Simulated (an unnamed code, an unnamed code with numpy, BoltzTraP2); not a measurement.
# GeF2 (invented, started as fluorite): deformation potentials from strained cells, part 2 of 2

Aim: how do the band edges of GeF2 (invented, started as fluorite) move and split under small strains? The cell was relaxed beforehand at this level; its volume lies 28.6 % over that of the starting entry.

unnamed code; DFT LDA, scalar-relativistic, plane waves, PAW.

So far. Step 6 (Strained cell: along z, +0.5 %): At this level the gap is 3.70 eV on the k-mesh of the self-consistent run, which can miss the band edges. Step 7 (Strained cell: along z, -0.5 %): The run ends at a pressure of 0.55 GPa.

## Step 8: Strained cell: shear along [111], +0.5 %

A shear along [111] gives the trigonal potential and C44. The ions follow it, since the sublattices can shift against each other.

The cell differs from the one that the last finished run ended in (a 3.795 → 3.823 Å, b 3.795 → 3.823 Å, c 3.804 → 3.823 Å, α 59.9 → 59.3°, β 59.9 → 59.3°, γ 60.2 → 59.3°).

input.yaml

```yaml
crystal:
  lattice:
    - [0.0268996067, 2.7034104691, 2.7034104691]
    - [2.7034104691, 0.0268996067, 2.7034104691]
    - [2.7034104691, 2.7034104691, 0.0268996067]
  atoms:
    - { symbol: Ge, position: [0.0, 0.0, 0.0] }
    - { symbol: F, position: [0.25, 0.25, 0.25] }
    - { symbol: F, position: [0.75, 0.75, 0.75] }
kpoints:
  mp_grid: { grid: [6, 6, 6] }
hamiltonian:
  xc: lda
scf:
  occupations: { method: gaussian, width: 0.01 }
  n_extra_bands: 6
output:
  forces: true
  stress: true
  eigenvalues: true
  eigenstates:
    kpoints:
      - [0.0, 0.401747701, 0.401747701]
      - [0.401747701, 0.0, 0.401747701]
      - [0.401747701, 0.401747701, 0.0]
      - [0.0, 0.5, 0.0]
      - [0.5, 0.0, 0.0]
      - [0.0, 0.0, 0.5]
      - [0.5, 0.5, 0.5]
  write_potential: true
  volumetric_format: npy
relax:
  adjacent_minimum: "off"
  f_tol: 0.002
  max_steps: 30
```

Launch:

```bash
> dft run input.yaml --threads 2 --pin off --max-ram 5120MiB --backend cpu --events-out ev --progress --plain --runs-dir out
```

Numbers of over 12 decimals in the logs are rounded to 6 here.

What it wrote:

```text
[...]
k-point 31: bands = [... 10 lower, 1.1981, 1.7090, 1.7090, 5.2405, 9.9874, 11.9029, 11.9029, 18.5719, ... 2 higher]
--- Relaxed structure (3 steps of the walk, 3 accepted, 0 SCFs on fresh bases) ---
  F+E_penalty+E_count = -5803.38118879 eV   max|allowed force component| = 2.327e-5 eV/Å
  atoms:
    - { symbol: Ge, position: [0, 0, 0] }
    - { symbol: F, position: [0.249389, 0.249389, 0.249389] }
    - { symbol: F, position: [0.750611, 0.750611, 0.750611] }
[key lines of the parts left out:]
SCF converged after 5 iterations
Free energy (F): -5803.381189 eV
Fermi energy:    7.106405 eV
P = ⅓ Tr σ = 0.0259 GPa (0.259 kbar)
```

It took 2.9 s on 2 threads of Arm Neoverse V1, shared host; peak memory 0.3 GiB.

From the run's Fermi level; bands 1 to 14 are filled. Levels at the listed points:

```tsv
k1	k2	k3	band 12 (eV)	band 13 (eV)	band 14 (eV)	band 15 (eV)	band 16 (eV)	band 17 (eV)
0	0.4017	0.4017	-4.356	-4.313	-2.362	1.829	5.278	5.358
0.4017	0	0.4017	-4.356	-4.313	-2.362	1.829	5.278	5.358
0.4017	0.4017	0	-4.356	-4.313	-2.362	1.829	5.278	5.358
0	0.5	0	-5.426	-5.406	-1.853	3.003	4.708	4.82
0.5	0	0	-5.426	-5.406	-1.853	3.003	4.708	4.82
0	0	0.5	-5.426	-5.406	-1.853	3.003	4.708	4.82
0.5	0.5	0.5	-5.397	-5.397	-1.866	2.881	4.796	4.796
```

## Step 9: Strained cell: shear along [111], -0.5 %

The opposite sign, so that central differences cancel the even orders.

The cell differs from the one that the last finished run ended in (a 3.823 → 3.785 Å, b 3.823 → 3.785 Å, c 3.823 → 3.785 Å, α 59.3 → 60.7°, β 59.3 → 60.7°, γ 59.3 → 60.7°).

input.yaml, as its differences from that of step 8:

```diff
@@ -2,5 +2,5 @@
   lattice:
-    - [0.0268996067, 2.7034104691, 2.7034104691]
-    - [2.7034104691, 0.0268996067, 2.7034104691]
-    - [2.7034104691, 2.7034104691, 0.0268996067]
+    - [-0.0268996067, 2.6765108625, 2.6765108625]
+    - [2.6765108625, -0.0268996067, 2.6765108625]
+    - [2.6765108625, 2.6765108625, -0.0268996067]
   atoms:
```

What it wrote:

```text
[...]
Crystal: 3 atoms, lattice volume = 38.926 Å³
Basis set: ecut = 420 eV, 749 PW (Γ)
Bands: 20, of which v1, the nominal top of the filled ones, is band 14 counted from 1 (13 counted from 0)
Symmetry: 12 space group operations
[...]
k-points: 32 of 216
[...]
k-point 31: bands = [... 10 lower, 1.1796, 1.6786, 1.6786, 5.2572, 10.1703, 11.8533, 11.8533, 18.4945, ... 2 higher]
--- Relaxed structure (3 steps of the walk, 3 accepted, 0 SCFs on fresh bases) ---
  F+E_penalty+E_count = -5803.38126047 eV   max|allowed force component| = 4.909e-5 eV/Å
  atoms:
    - { symbol: Ge, position: [0, 0, 0] }
    - { symbol: F, position: [0.250696, 0.250696, 0.250696] }
    - { symbol: F, position: [0.749304, 0.749304, 0.749304] }
[key lines of the parts left out:]
SCF converged after 4 iterations
Free energy (F): -5803.381260 eV
Fermi energy:    7.108268 eV
P = ⅓ Tr σ = 0.0247 GPa (0.247 kbar)
```

Wall time 2.9 s (2 threads); peak memory 0.3 GiB; 4.7 s of CPU time.

From the run's Fermi level; bands 1 to 14 are filled. Levels at the listed points:

```tsv
k1	k2	k3	band 12 (eV)	band 13 (eV)	band 14 (eV)	band 15 (eV)	band 16 (eV)	band 17 (eV)
0	0.4017	0.4017	-4.357	-4.315	-2.364	1.827	5.275	5.357
0.4017	0	0.4017	-4.357	-4.315	-2.364	1.827	5.275	5.357
0.4017	0.4017	0	-4.357	-4.315	-2.364	1.827	5.275	5.357
0	0.5	0	-5.42	-5.397	-1.861	2.94	4.724	4.833
0.5	0	0	-5.42	-5.397	-1.861	2.94	4.724	4.833
0	0	0.5	-5.42	-5.397	-1.861	2.94	4.724	4.833
0.5	0.5	0.5	-5.43	-5.43	-1.851	3.062	4.745	4.745
```

## Step 10: Deformation potentials

Levels of different cells share no zero. Differences between bands need none; single edges are taken against the potential at the nuclei and a deep semicore band.

This step: DFT LDA, scalar-relativistic, plane waves, PAW (unnamed code with numpy post-processing).

This step gave:

| Property | Result |
| --- | --- |
| bulk modulus | 105.6 GPa |
| conduction volume potential | -1.284 eV, from the deepest semicore band |
| valence volume potential | -2.022 eV, from the deepest semicore band |
| C11 | 164.6 GPa |
| C12 | 76 GPa |
| C44 | 20.5 GPa |
| Ξu of the Δ valleys | 5.362 eV, Herring-Vogt Xi_u of that conduction valley |
| volume deformation potential of the gap | 0.739 eV, dE_gap/dlnV |
| pressure coefficient of the gap | -7 meV/GPa |

Central differences at +-0.005; hydro per unit volume strain; trig: xy = yz = xz; mean over a degenerate set; potential at the nuclei: smooth potential under a Gaussian of 0.2 Å, mean over atoms; neither reference gives absolute potentials. Deformation, by row:

```tsv
strain	band	point	kx (Å⁻¹)	ky (Å⁻¹)	kz (Å⁻¹)	dE/d(strain), from the electrostatic potential at the nuclei (eV)	the same from the deepest semicore band (eV)	lowest branch less the mean (eV)	highest branch less the mean (eV)
hydro	conduction	Γ-X 0.80	0.938	0	0	-4.395	-1.284	-	-
hydro	valence	L	-0.584	0.584	-0.584	-5.134	-2.022	-	-
zz	conduction	Γ-X 0.80	0.938	0	0	-6.186	-3.07	-	-
zz	conduction	Γ-X 0.80	0	0	0.938	-0.824	2.292	-	-
zz	valence	L	-0.584	0.584	-0.584	-5.161	-2.045	-	-
trig	conduction	Γ-X 0.80	0.938	0	0	0.004	0.005	-	-
trig	valence	L	-0.584	0.584	-0.584	0.589	0.59	-	-
trig	valence	L	-0.584	-0.584	-0.584	-1.667	-1.666	-	-
```

One per cent more volume, by uniform scaling, moves the gap of 3.69 eV by +7 meV.

## Step 11: What came out

| Property | Result |
| --- | --- |
| bulk modulus | 105.6 GPa |
| conduction volume potential | -1.284 eV, from the deepest semicore band |
| valence volume potential | -2.022 eV, from the deepest semicore band |
| C11 | 164.6 GPa |
| C12 | 76 GPa |
| C44 | 20.5 GPa |
| Ξu of the Δ valleys | 5.362 eV, Herring-Vogt Xi_u of that conduction valley |
| volume deformation potential of the gap | 0.739 eV, dE_gap/dlnV |
| pressure coefficient of the gap | -7 meV/GPa |

In words: The gap changes by 0.74 eV per unit of uniform volume strain, and by -7 meV per GPa of hydrostatic pressure. Uniform shrinking of the cell narrows the gap. A stretch along a cube axis splits the equivalent conduction valleys, which repopulates them and changes the conductivity mass. Differences between bands need no reference. Shifts of a single edge depend on the reference, and neither one used here is absolute. Spin–orbit coupling is left out, which can shift and split bands of the heavier elements. The structure was built on a prototype and is not known to exist; its stability against other structures was not tested. A zone-centre mode is imaginary: this structure is unstable and would distort. Heavy hole masses rest on level differences of a few meV, which the changing plane-wave count disturbs at this cutoff; they can be off by a quarter.

[Launcher and loader lines and one remark on files are left out of these logs.]

[Logs are printed without paths, hosts, clocks, repeated set-up lines and the standing remarks that a program may print on its own settings, such as how far it seeks lower states.]

[Hosts, paths, dates, database ids (printed as entryN), source tags and the programs' standing remarks are cut or masked in the printed files.]
